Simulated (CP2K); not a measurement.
# Near-edge X-ray absorption of tetrahydrothiophene by TDDFT

Wanted: line positions and strengths at the C K edge of tetrahydrothiophene.

Method: linear-response TDDFT with core-valence separation, all-electron GAPW, in CP2K 2026.2.

## Step 1: The structure

Bond lengths: C1–C2 1.521 Å, C2–C3 1.519 Å, C3–S4 1.814 Å, C1–C5 1.519 Å, S4–C5 1.814 Å, C1–H6 1.095 Å, C1–H7 1.097 Å, C2–H8 1.095 Å, C2–H9 1.097 Å, C3–H10 1.094 Å, C3–H11 1.093 Å, C5–H12 1.094 Å, C5–H13 1.093 Å. Angles: C1–C2–C3 106.5°, C1–C2–H8 111.5°, C1–C2–H9 110.2°, C3–C2–H8 111.1°, C3–C2–H9 110.4°, H8–C2–H9 107.3°, C2–C1–C5 106.5°, C2–C1–H6 111.5°, C2–C1–H7 110.2°, C5–C1–H6 111.1°, C5–C1–H7 110.4°, H6–C1–H7 107.3°, C2–C3–S4 105.0°, C2–C3–H10 111.1°.

## Step 2: Relaxing the start structure

The start structure is a rough guess, built from the bonding pattern.

The input, run.inp:

```
&GLOBAL
  PROJECT mol
  RUN_TYPE GEO_OPT
  PRINT_LEVEL LOW
  PREFERRED_DIAG_LIBRARY SCALAPACK
&END GLOBAL
&MOTION
  &GEO_OPT
    OPTIMIZER BFGS
    MAX_ITER 60
    MAX_FORCE 6.0E-4
    MAX_DR 6.0E-3
    RMS_DR 3.0E-3
  &END GEO_OPT
&END MOTION
&FORCE_EVAL
  &DFT
    BASIS_SET_FILE_NAME BASIS_MOLOPT_UZH
    POTENTIAL_FILE_NAME POTENTIAL_UZH
    CHARGE 0
    &MGRID
      CUTOFF 320
      REL_CUTOFF 40
    &END MGRID
    &SCF
      EPS_SCF 1.0E-6
      MAX_SCF 60
    &END SCF
    &XC
      &XC_FUNCTIONAL PBE
      &END XC_FUNCTIONAL
    &END XC
  &END DFT
  &SUBSYS
    &CELL
      ABC 12 12 12
      PERIODIC XYZ
    &END CELL
    &TOPOLOGY
      &CENTER_COORDINATES
      &END CENTER_COORDINATES
    &END TOPOLOGY
    &COORD
      C     0.551100   -0.834900   -0.250000
      C    -0.856000   -0.524100    0.236400
      C    -1.158100    0.899600   -0.199100
      S     0.403300    1.797900    0.018000
      C     1.430600    0.314800    0.211300
      H     0.910600   -1.789400    0.147700
      H     0.565000   -0.911500   -1.344700
      H    -1.587000   -1.225900   -0.178000
      H    -0.906000   -0.608300    1.329500
      H    -1.441200    0.936100   -1.255600
      H    -1.958000    1.348700    0.395700
      H     1.697600    0.206700    1.267100
      H     2.348100    0.390500   -0.378200
    &END COORD
    &KIND C
      BASIS_SET TZV2P-MOLOPT-PBE-GTH-q4
      POTENTIAL GTH-PBE-q4
    &END KIND
    &KIND S
      BASIS_SET TZV2P-MOLOPT-PBE-GTH-q6
      POTENTIAL GTH-PBE-q6
    &END KIND
    &KIND H
      BASIS_SET TZV2P-MOLOPT-PBE-GTH-q1
      POTENTIAL GTH-PBE-q1
    &END KIND
  &END SUBSYS
&END FORCE_EVAL
```

Command:

```console
$ OMP_NUM_THREADS=2 cp2k.psmp -i run.inp -o run.out
```

Numbers of over 12 decimals in the logs are rounded to 6 here.

Log:

```text
 [... set-up and first SCF ...]
    14 DIIS/Diag.  0.17E-06    1.1     0.00000032       -37.7210937260 -1.66E-12
  *** SCF run converged in    14 steps ***
  Electronic density on regular grids:        -29.9999999999        0.0000000001
  Core density on regular grids:               29.9999999975       -0.0000000025
  Total charge density on r-space grids:       -0.0000000024
  Total charge density g-space grids:          -0.0000000024
  Overlap energy of the core charge distribution:               2.28806e-06
[...]
Total charge density on r-space grids:       -0.0000000025
  Total charge density g-space grids:          -0.0000000025
  Overlap energy of the core charge distribution:               2.04916e-06
  Self energy of the core charge distribution:                -88.750227
  Core Hamiltonian energy:                                     26.097120
  Hartree energy:                                              37.051743
  Exchange-correlation energy:                                -12.121081
  Total energy:                                               -37.722442
 ENERGY| Total FORCE_EVAL ( QS ) energy [hartree]            -37.722442
```

It took 87 s on 2 threads of Arm Neoverse V1, shared host; peak memory 0.98 GiB.

The optimisation converged. Bond lengths (Å): C1–C2 1.532, C1–C5 1.531, C2–C3 1.532, C3–S4 1.841, S4–C5 1.841, C–H 1.097 to 1.100.

## Step 3: C K edge, PBEh(45%), aug-cc-pVDZ

One atom of each bonding pattern is excited: C1 (bonded to 2 C and 2 H), counted 2 times and C3 (bonded to C, S and 2 H), counted 2 times.

The input, run.inp:

```
&GLOBAL
  PROJECT mol
  RUN_TYPE ENERGY
  PRINT_LEVEL LOW
  PREFERRED_DIAG_LIBRARY SCALAPACK
&END GLOBAL
&FORCE_EVAL
  &DFT
    BASIS_SET_FILE_NAME EMSL_BASIS_SETS
    POTENTIAL_FILE_NAME POTENTIAL
    AUTO_BASIS RI_XAS MEDIUM
    CHARGE 0
    &MGRID
      CUTOFF 300
      REL_CUTOFF 50
      NGRIDS 5
    &END MGRID
    &QS
      METHOD GAPW
    &END QS
    &POISSON
      PERIODIC NONE
      PSOLVER WAVELET
    &END POISSON
    &SCF
      SCF_GUESS ATOMIC
      EPS_SCF 1.0E-07
      MAX_SCF 60
    &END SCF
    &XC
      &XC_FUNCTIONAL
        &HYB_GGA_XC_PBEH
          _BETA 0.45
        &END HYB_GGA_XC_PBEH
      &END XC_FUNCTIONAL
      &HF
        FRACTION 0.45
        &MEMORY
          MAX_MEMORY 6000
        &END MEMORY
      &END HF
    &END XC
    &XAS_TDP
      &DONOR_STATES
        DEFINE_EXCITED BY_INDEX
        ATOM_LIST 1 3
        STATE_TYPES 1s 1s
        N_SEARCH 9
        LOCALIZE
      &END DONOR_STATES
      TAMM_DANCOFF T
      N_EXCITED 30
      GRID C 150 200
      &KERNEL
        RI_REGION 3
        &XC_FUNCTIONAL
          &HYB_GGA_XC_PBEH
            _BETA 0.45
          &END HYB_GGA_XC_PBEH
        &END XC_FUNCTIONAL
        &EXACT_EXCHANGE
          FRACTION 0.45
        &END EXACT_EXCHANGE
      &END KERNEL
    &END XAS_TDP
    &LOCALIZE
    &END LOCALIZE
  &END DFT
  &SUBSYS
    &CELL
      ABC 13 13 13
      PERIODIC NONE
    &END CELL
    &TOPOLOGY
      &CENTER_COORDINATES
      &END CENTER_COORDINATES
    &END TOPOLOGY
    &COORD
      C     0.554681   -0.854091   -0.245245
      C    -0.866953   -0.540535    0.231250
      C    -1.160856    0.897967   -0.205952
      S     0.410240    1.831252    0.018336
      C     1.431716    0.312820    0.217718
      H     0.925171   -1.811363    0.149647
      H     0.570918   -0.918444   -1.343627
      H    -1.608836   -1.240654   -0.179769
      H    -0.913519   -0.612167    1.328371
      H    -1.458883    0.940474   -1.262673
      H    -1.945033    1.372726    0.396006
      H     1.714871    0.203544    1.273855
      H     2.346483    0.418470   -0.377916
    &END COORD
    &KIND C
      BASIS_SET aug-cc-pVDZ
      POTENTIAL ALL
    &END KIND
    &KIND S
      BASIS_SET aug-cc-pVDZ
      POTENTIAL ALL
    &END KIND
    &KIND H
      BASIS_SET aug-cc-pVDZ
      POTENTIAL ALL
    &END KIND
  &END SUBSYS
&END FORCE_EVAL
```

Log:

```text
[banner, memory and clock lines left out]
 [... set-up lines ...]
 [... banner ...]
 TOTAL NUMBERS AND MAXIMUM NUMBERS
  Total number of            - Atomic kinds:                                   3
                             - Atoms:                                         13
                             - Shell sets:                                    80
                             - Shells:                                        87
                             - Primitive Cartesian functions:                148
                             - Cartesian basis functions:                    201
                             - Spherical basis functions:                    191
  Maximum angular momentum of the orbital basis functions:                     2
 SCF PARAMETERS         Density guess:                                    ATOMIC
                        max_scf:                                              60
                        max_scf_history:                                       0
                        max_diis:                                              4
                        eps_scf:                                        1.00E-07
                        eps_scf_history:                                0.00E+00
                        eps_diis:                                       1.00E-01
                        eps_eigval:                                     1.00E-05
                        level_shift [a.u.]:                             0.000000
                        Mixing method:                           DIRECT_P_MIXING
                        No outer SCF
 Extrapolation method: initial_guess
 Number of electrons:                                                         48
 Number of occupied orbitals:                                                 24
 Number of molecular orbitals:                                                24
 Number of orbital functions:                                                191
 Number of independent orbital functions:                                    191
 SCF WAVEFUNCTION OPTIMIZATION
  Step     Update method      Time    Convergence         Total energy    Change
     1 P_Mix/Diag. 0.40E+00   18.6     0.37673763      -556.5887481190 -5.57E+02
     2 P_Mix/Diag. 0.40E+00    3.4     0.24772081      -555.8202707432  7.68E-01
     3 P_Mix/Diag. 0.40E+00    3.4     0.16639608      -555.4884725676  3.32E-01
     4 P_Mix/Diag. 0.40E+00    3.4     0.10808601      -555.3381375828  1.50E-01
     5 P_Mix/Diag. 0.40E+00    3.4     0.06982886      -555.2659801798  7.22E-02
     6 DIIS/Diag.  0.40E-02    3.4     0.05125771      -555.2293634800  3.66E-02
     7 DIIS/Diag.  0.31E-03    3.4     0.00145315      -555.1843341024  4.50E-02
     8 DIIS/Diag.  0.11E-03    3.4     0.00037498      -555.1843349479 -8.46E-07
     9 DIIS/Diag.  0.80E-04    3.4     0.00004565      -555.1843349822 -3.42E-08
    10 DIIS/Diag.  0.13E-04    3.3     0.00001474      -555.1843349947 -1.25E-08
    11 DIIS/Diag.  0.31E-05    3.3     0.00000404      -555.1843349952 -5.46E-10
    12 DIIS/Diag.  0.22E-05    3.3     0.00000071      -555.1843349953 -1.74E-11
    13 DIIS/Diag.  0.57E-06    3.4     0.00000032      -555.1843349953 -6.48E-12
    14 DIIS/Diag.  0.19E-06    3.4     0.00000017      -555.1843349953 -3.41E-13
    15 DIIS/Diag.  0.46E-07    3.4     0.00000002      -555.1843349953  5.68E-13
  *** SCF run converged in    15 steps ***
  Electronic density on regular grids:        -33.5689984985       14.4310015015
  Core density on regular grids:               48.0000000000       -0.0000000000
  Hard and soft densities (Lebedev):         -193.1601324430     -178.7291307414
  Total Rho_soft + Rho1_hard - Rho1_soft      -48.0000002001
  Total charge density (r-space):              -0.0000002001
  Total Rho_soft + Rho0_soft (g-space):        -0.0000000875
  Overlap energy of the core charge distribution:               5.74878e-06
  Self energy of the core charge distribution:               -299.678270
  Core Hamiltonian energy:                                   -253.711104
  Hartree energy:                                              97.664467
  Exchange-correlation energy:                                 -9.013198
  Hartree-Fock Exchange energy:                               -21.883446
  GAPW| Exc from hard and soft atomic rho1:                   -19.247860
  GAPW| local Eh = 1 center integrals:                        -49.314929
  Total energy:                                              -555.184335
  !===========================================================================!
  !                              XAS TDP                                      !
  !    Starting TDDFPT driven X-rays absorption spectroscopy calculations     !
  !===========================================================================!
  # Create and initialize the XAS_TDP environment
 LOCALIZE| The spread relative to a set of orbitals is computed
 LOCALIZE| Orbitals to be localized: Those with index between          1 and        9
 LOCALIZE| Spread defined by the Berry phase operator
 LOCALIZE| Optimal unitary transformation generated by Jacobi algorithm
  XAS_TDP| Reference calculation: Restricted Closed-Shell Kohn-Sham
  XAS_TDP| Tamm-Dancoff Approximation (TDA): On
  XAS_TDP| Transition Dipole Representation: VELOCITY
  XAS_TDP| EPS_PGF_XAS: 1.0E-05 (= EPS_PGF_ORB)
  XAS_TDP| EPS_FILTER: 1.0E-10
  XAS_TDP| Radial Grid(s) Info: Kind,  na,  nr
                                   C, 150, 200
  XAS_TDP| RI Region's Radius:  3.00 Ang
  XAS_TDP| XC Kernel Functional(s) used for the kernel:
 [... set-up lines ...]
  XAS_TDP| Exact Exchange Kernel: Yes
  EXACT_EXCHANGE| Scale: 0.450
  EXACT_EXCHANGE| Potential : Coulomb
  EXACT_EXCHANGE| EPS_SCREENING: 1.0E-08
  XAS_TDP| Overlap matrix occupation:  1.00
  # Localizing core orbitals for better identification
    Spread Functional     sum_in -w_i ln(|z_in|^2)    sum_in w_i(1-|z_in|^2)
                          sum_in w_i(1-|z_in|^2)/n
    Initial Spread (Berry) :                 6.6246838721        6.3866249130
                                             0.7096249903
    Localization by iterative Jacobi rotation
    Localization  for spin   1 converged in   2611 iterations
    Spread Functional     sum_in -w_i ln(|z_in|^2)    sum_in w_i(1-|z_in|^2)
                          sum_in w_i(1-|z_in|^2)/n
    Total Spread (Berry) :                   1.2003257947        1.1981731941
                                             0.1331303549
  # Diagonalize localized MOs wrt the KS matrix in the subspace of each excited
    atom for better donor state identification.
  # Assign the relevant subset of the    9  lowest energy MOs to excited atoms
                    Associated    Associated        Distance to   MO spread (Ang^2)
  Spin  MO index    atom index     atom kind    MO center (Ang)   -w_i ln(|z_ij|^2)
     1         2             3             C          2.185E-05           2.755E-02
     1         5             1             C          6.934E-06           2.756E-02
  # Integrating the xc kernel on the atomic grids ...
      Excited atom, natoms in RI_REGION:
                 1                   12
                 3                   10
  # Computing the RI 3-center Coulomb integrals ...
  # Computing the RI 3-center Exchange integrals for batch    1(/   1) of 2 atoms of kind: C
  # Start of calculations for donor state of type 1s for atom   1 of kind C
    The following localized MO(s) have been associated with the donor state(s)
    based on the overlap with the components of a minimal STO basis:
                                             Spin   MO index     overlap(sum)
                                                1          5          0.99031
    The next best overlap for spin 1 is 0.00000 for MO with index    1
    Mulliken population analysis retricted to the associated MO(s) yields:
                                                  Spin  MO index     charge
                                                     1         5      0.990
    Calculations done:
    First singlet XAS excitation energy (eV):                283.952820
  # Start of calculations for donor state of type 1s for atom   3 of kind C
    The following localized MO(s) have been associated with the donor state(s)
    based on the overlap with the components of a minimal STO basis:
                                             Spin   MO index     overlap(sum)
                                                1          2          0.99111
    The next best overlap for spin 1 is 0.00000 for MO with index    1
    Mulliken population analysis retricted to the associated MO(s) yields:
                                                  Spin  MO index     charge
                                                     1         2      0.991
    Calculations done:
    First singlet XAS excitation energy (eV):                283.817516
  !===========================================================================!
  !     End of TDDFPT driven X-rays absorption spectroscopy calculations      !
  !===========================================================================!
 ENERGY| Total FORCE_EVAL ( QS ) energy [hartree]           -555.184335
```

Elapsed: 78 s, on 2 threads; peak memory 2 GiB.

191 basis functions. The leading line of an atom is its first one with 35 % of the strongest within 2.5 eV of its lowest line over the strength cut. The first lines with a strength over 0.0015, states within 0.01 eV together:

```tsv
atom	energy (eV)	states	strength, one atom
C1 (bonded to 2 C and 2 H), 2 alike	283.95	1	0.0092
	284.46	1	0.0184
	284.78	1	0.0088
	285.19	1	0.0021
	285.39	1	0.0027
	285.67	1	0.0043
	285.79	1	0.0023
C3 (bonded to C, S and 2 H), 2 alike	283.82	1	0.0437
	284.57	1	0.0123
	285.05	1	0.0186
	285.36	1	0.0030
	286.24	1	0.0048
	286.41	1	0.0023
	287.12	1	0.0100
```

On this uncorrected scale the thresholds (GW2X ionisation energy less its shift, from the run below) lie at C1 286.1 and C3 286.6 eV; lines above them are discretised continuum.

Broadened with Gaussians of full width 0.5 eV, alike atoms added (oscillator strength per eV; rows of zeros left out):

```tsv
E (eV)	sum	C1	C3
283.25	0.005	0.000	0.005
283.50	0.058	0.004	0.054
283.75	0.177	0.022	0.155
284.00	0.155	0.040	0.115
284.25	0.092	0.056	0.036
284.50	0.130	0.083	0.047
284.75	0.120	0.062	0.058
285.00	0.106	0.030	0.077
285.25	0.076	0.021	0.055
285.50	0.045	0.028	0.017
285.75	0.041	0.035	0.007
286.00	0.045	0.031	0.014
286.25	0.053	0.026	0.027
286.50	0.078	0.057	0.022
286.75	0.113	0.096	0.017
287.00	0.127	0.087	0.040
287.25	0.124	0.061	0.063
287.50	0.105	0.044	0.060
287.75	0.080	0.025	0.055
288.00	0.071	0.018	0.053
288.25	0.057	0.029	0.028
288.50	0.064	0.040	0.024
288.75	0.113	0.073	0.040
289.00	0.110	0.075	0.035
289.25	0.067	0.035	0.032
289.50	0.049	0.017	0.031
```

## Step 4: GW2X correction, C K edge

Changed: GW2X switched on. The orbitals of the earlier run with this functional and basis are copied in, so most of the SCF is skipped.

Edit run.inp of step 3 so:

```diff
@@ -25,3 +25,3 @@
     &SCF
-      SCF_GUESS ATOMIC
+      SCF_GUESS RESTART
       EPS_SCF 1.0E-07
@@ -64,2 +64,4 @@
       &END KERNEL
+      &GW2X
+      &END GW2X
     &END XAS_TDP
```

Log:

```text
 [... SCF ...]
 Total energy:                                              -555.184335
 [...]
  # Start of calculations for donor state of type 1s for atom   1 of kind C
    The following localized MO(s) have been associated with the donor state(s)
    based on the overlap with the components of a minimal STO basis:
                                             Spin   MO index     overlap(sum)
                                                1          5          0.99031
    The next best overlap for spin 1 is 0.00000 for MO with index    1
    Mulliken population analysis retricted to the associated MO(s) yields:
                                                  Spin  MO index     charge
                                                     1         5      0.990
    - GW2X correction for donor MO with spin  1 and MO index    5:
                             iteration                convergence (eV)
                                     1                       11.659696
                                     2                        1.505167
                                     3                        0.011841
                                     4                        0.000001
      Final GW2X shift for this donor MO (eV):   5.912714
    Calculations done:
    First singlet XAS excitation energy (eV):                289.865534
    Ionization potentials for XPS (GW2X):                    292.008629
  # Start of calculations for donor state of type 1s for atom   3 of kind C
    The following localized MO(s) have been associated with the donor state(s)
    based on the overlap with the components of a minimal STO basis:
                                             Spin   MO index     overlap(sum)
                                                1          2          0.99111
    The next best overlap for spin 1 is 0.00000 for MO with index    1
    Mulliken population analysis retricted to the associated MO(s) yields:
                                                  Spin  MO index     charge
                                                     1         2      0.991
    - GW2X correction for donor MO with spin  1 and MO index    2:
                             iteration                convergence (eV)
                                     1                       11.720814
                                     2                        1.777088
                                     3                        0.018261
                                     4                        0.000002
      Final GW2X shift for this donor MO (eV):   5.572697
    Calculations done:
    First singlet XAS excitation energy (eV):                289.390212
    Ionization potentials for XPS (GW2X):                    292.158471
  !===========================================================================!
  !     End of TDDFPT driven X-rays absorption spectroscopy calculations      !
  !===========================================================================!
 ENERGY| Total FORCE_EVAL ( QS ) energy [hartree]           -553.669710
```

Run time: 34 s. Hardware: 2 threads; peak memory 2.1 GiB; 59 s of CPU time.

The closing ENERGY line (-553.670 Ha) differs from the SCF total energy (-555.184 Ha); it is printed after the GW2X step and isn't used here.

Against PBEh(45%) in aug-cc-pVDZ, the leading lines move by +5.92 eV (C1, to 289.87) and +5.57 eV (C3, to 289.39).

```tsv
atom	GW2X shift (eV)	core ionisation energy (eV)	leading line (eV)	term value (eV)
C1	5.91	292.01	289.87	2.14
C3	5.57	292.16	289.39	2.77
```

[end of part 1 of 2]

[Banner, clock and machine lines of the logs are left out without a mark of their own.]

[Logs are printed without paths, hosts, clocks, repeated set-up lines and the standing remarks that a program may print on its own settings, such as how far it seeks lower states.]

[Hosts, paths, dates, database ids (printed as entryN), source tags and the programs' standing remarks are cut or masked in the printed files.]
